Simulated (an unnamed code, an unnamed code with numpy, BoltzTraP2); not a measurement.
## Sr2SeO (invented, alpha-NaFeO2 type): electron mobility, acoustic against temperature, fitted and tested on a withheld row

System: Sr2SeO (invented, alpha-NaFeO2 type), 1 O, 1 Se and 2 Sr in the cell, space group R-3m. Cell as run: a = 7.026, b = 7.026, c = 7.026 Å, angles 32.8, 32.8, 32.8°, 4 atoms. From the study “What limits the mobility in Sr2SeO (invented, alpha-NaFeO2 type)”.

Method: DFT PBEsol, scalar-relativistic, plane waves, PAW (unnamed code). Settings shared by all rows: cutoff 420 eV. The relaxation-time mobilities include in-scattering, computed again from the inputs after a first pass without it. The continuum model cannot tell whether a carrier traps itself on a few atoms, as holes do in many halides and oxides. Two models stand side by side: the polaron model dresses the carrier and counts polar modes alone, while the relaxation-time model keeps the bare mass and adds acoustic and impurity scattering, so their mobilities need not agree. Hellwarth's formula also reads low where kT is well under the phonon energy, by about 3kT/2ħω. These are closed-form models on parabolic, isotropic bands, good for trends.

Models at n = N_ionised = 1e16 cm^-3; no intervalley or optical deformation scattering.

The table, with one value held back:

```tsv
temperature (K)	electron mobility, acoustic (cm²/Vs)
100	41200
150	22400
200	14600
300	7930
400	?
500	3680
700	2220
```

Choose a law, fit it, and give the withheld electron mobility, acoustic (temperature = 400 K).

**Law.** Phonon-limited mobilities often follow a power of the temperature over a limited range, a straight line of ln μ against ln T. Only rows from 200 K up are used. In symbols, ln μ = c0 + c1 ln T, with electron mobility, acoustic in cm²/Vs.

**Fit.** Least squares on 4 rows: the means are 5.94195 for ln T and 8.6208 for ln μ; the sums about the means are Sxx = 0.916402 and Sxy = -1.37771. So c1 = Sxy/Sxx = -1.5034 and c0 = 8.6208 − c1 × 5.94195 = 17.554.

```tsv
temperature (K)	ln T	ln μ	computed	fit	computed − fit
200	5.2983	9.5888	14600	14596.5	3.5
300	5.7038	8.9784	7930	7934.0	-4.0
500	6.2146	8.2107	3680	3681.1	-1.1
700	6.5511	7.7053	2220	2219.6	0.4
```

The exponent is c1 = -1.5, so μ goes as T^-1.5 over this range. This recovers the T^(−3/2) law that the deformation-potential formula has built in.

**Prediction.** At temperature = 400 K, ln T = 5.9915, the fit gives ln μ = 8.5464, so the law predicts 5148.1 cm²/Vs. The computed value is 5150 cm²/Vs, 1.9 above the prediction (under 0.1 % of it). The row lies between fitted rows, so this is an interpolation.

Wall times in the study that this comes from, which may hold more runs than are used here (Sr2SeO, 4 atoms), all on 2 threads of Arm Neoverse V2, shared host:

| program | run | level | k-mesh | cutoff | dense mesh | runs | wall time |
| --- | --- | --- | --- | --- | --- | --- | --- |
| unnamed code | SCF | PBEsol | 6×6×6 | 420 eV | – | 3 | 1.9 to 2.7 s each |
| unnamed code | cell relaxation | PBEsol | 6×6×6 | 420 eV | – | 1 | 12 s |
| unnamed code | cell relaxation | PBEsol | 9×9×9 | 420 eV | – | 3 | 21 to 26 s each |
| unnamed code | SCF, dense-mesh levels and bands, from a saved state | PBEsol | 9×9×9 | 420 eV | 18×18×18 | 1 | 28 s |
| unnamed code | SCF and states at listed k-points, from a saved state | PBEsol | 9×9×9 | 420 eV | – | 1 | 11 s |
| BoltzTraP2 | BoltzTraP2 interpolation and integration | PBEsol | – | – | 18×18×18 | 1 | 7.3 s |
| unnamed code | relaxation of atoms and states at listed k-points | PBEsol | 6×6×6 | 420 eV | – | 6 | 6.7 to 16 s each |
| unnamed code | SCF | PBEsol, spin-orbit | 6×6×6 | 420 eV | – | 1 | 21 s |
| unnamed code | DFPT phonons | PBEsol | 9×9×9 | 420 eV | – | 1 | 5.6 min |

[Launcher and loader lines and one remark on files are left out of these logs.]

[Logs are printed without paths, hosts, clocks, repeated set-up lines and the standing remarks that a program may print on its own settings, such as how far it seeks lower states.]

[Hosts, paths, dates, database ids (printed as entryN), source tags and the programs' standing remarks are cut or masked in the printed files.]
